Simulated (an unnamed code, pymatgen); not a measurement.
## From a powder pattern to the unit cell

The list is the powder pattern of one crystalline phase, taken with neutrons of λ = 2.52 Å. Its formula is KAl3.

Simulated with pymatgen: kinematic powder neutron diffraction, constant wavelength, bound coherent scattering lengths of natural elements, Lorentz factor 1/(sin² θ cos θ), nuclear scattering alone; no thermal factor. Listed are lines of intensity 1 or more between 5° and 150°.

```csv
2θ (°),d (Å),I
21.717,6.6886,34.5
38.087,3.8617,7.5
39.913,3.6917,6.8
44.266,3.3443,18.9
56.352,2.6685,100.0
59.789,2.5281,29.8
69.393,2.2135,25.9
70.052,2.1953,4.2
73.681,2.1014,8.4
78.509,1.9913,51.1
81.471,1.9308,11.4
82.008,1.9204,4.7
85.565,1.8551,3.9
86.097,1.8458,14.6
94.857,1.7109,63.6
97.793,1.6721,8.0
98.329,1.6654,34.2
106.667,1.5708,1.0
107.313,1.5643,1.4
110.396,1.5345,19.2
119.371,1.4596,8.2
119.982,1.4551,19.7
120.698,1.4498,9.5
121.942,1.4410,2.0
124.799,1.4218,7.3
130.728,1.3862,7.5
137.901,1.3501,62.8
140.747,1.3377,14.4
141.594,1.3342,20.4
```

**Task.** Index the lines, give the cell and say what the absences tell of the space group.

A cell with hexagonal axes accounts for every line: 1/d² = 4(h² + hk + k²)/(3a²) + l²/c². Least squares over the listed lines gives 4/(3a²) = 0.022353 and 1/c² = 0.051023 Å⁻².

```
 2θ (°)  1/d² obs  hkl  1/d² calc
 21.717   0.02235  100    0.02235
 38.087   0.06706  110    0.06706
 39.913   0.07338  101    0.07338
 44.266   0.08941  200    0.08941
 56.352   0.14044  201    0.14043
 59.789   0.15647  210    0.15647
 69.393   0.20410  002    0.20409
 70.052   0.20749  211    0.20749
 73.681   0.22645  102    0.22645
 78.509   0.25220  301    0.25220
 81.471   0.26823  220    0.26823
 82.008   0.27115  112    0.27115
 85.565   0.29059  310    0.29058
 86.097   0.29350  202    0.29350
 94.857   0.34161  311    0.34161
 97.793   0.35765  400    0.35764
 98.329   0.36056  212    0.36056
106.667   0.40527  302    0.40527
107.313   0.40866  401    0.40867
110.396   0.42470  320    0.42470
119.371   0.46941  410    0.46941
119.982   0.47233  222    0.47233
120.698   0.47572  321    0.47572
121.942   0.48156  103    0.48156
124.799   0.49468  312    0.49468
130.728   0.52043  411    0.52043
137.901   0.54862  203    0.54862
140.747   0.55882  500    0.55882
141.594   0.56174  402    0.56174
```

Cell: a = 7.7233 Å, c = 4.4271 Å; volume 228.7 Å³.

In the true structure no condition holds for general hkl: the lattice is primitive. Further conditions: hhl: l=2n (conditions on zones mark glide planes, those on rows screw axes). Absences alone leave P31c, P-31c, P6_3mc, P-62c and P6_3/mmc; intensities must choose among them.

In the model, 2 formula units of KAl3 fill the cell, 28.6 Å³ a site, density 1.74 g/cm³.

The structure behind the pattern is KAl₃ in P6_3/mmc (no. 194):

| site | atom | x | y | z |
| --- | --- | --- | --- | --- |
| 2d | K | 1/3 | 2/3 | 3/4 |
| 6h | Al | 0.1204 | 0.8796 | 1/4 |

A made-up structure: cell and coordinates come from a r2SCAN relaxation of a made-up starting structure.

Measured cost of the runs behind these results (KAl3), all on 4 threads of Arm Neoverse N1, shared host:

| program | run | level | atoms | k-mesh | cutoff | wall time |
| --- | --- | --- | --- | --- | --- | --- |
| pymatgen | neutron powder pattern | – | – | – | – | 2.1 s |
| unnamed code | cell relaxation | r2SCAN | 8 | 5×5×5 | 500 eV | 61 s |

[Logs are printed without paths, hosts, clocks, repeated set-up lines and the standing remarks that a program may print on its own settings, such as how far it seeks lower states.]

[A formula made up here can match a known compound.]
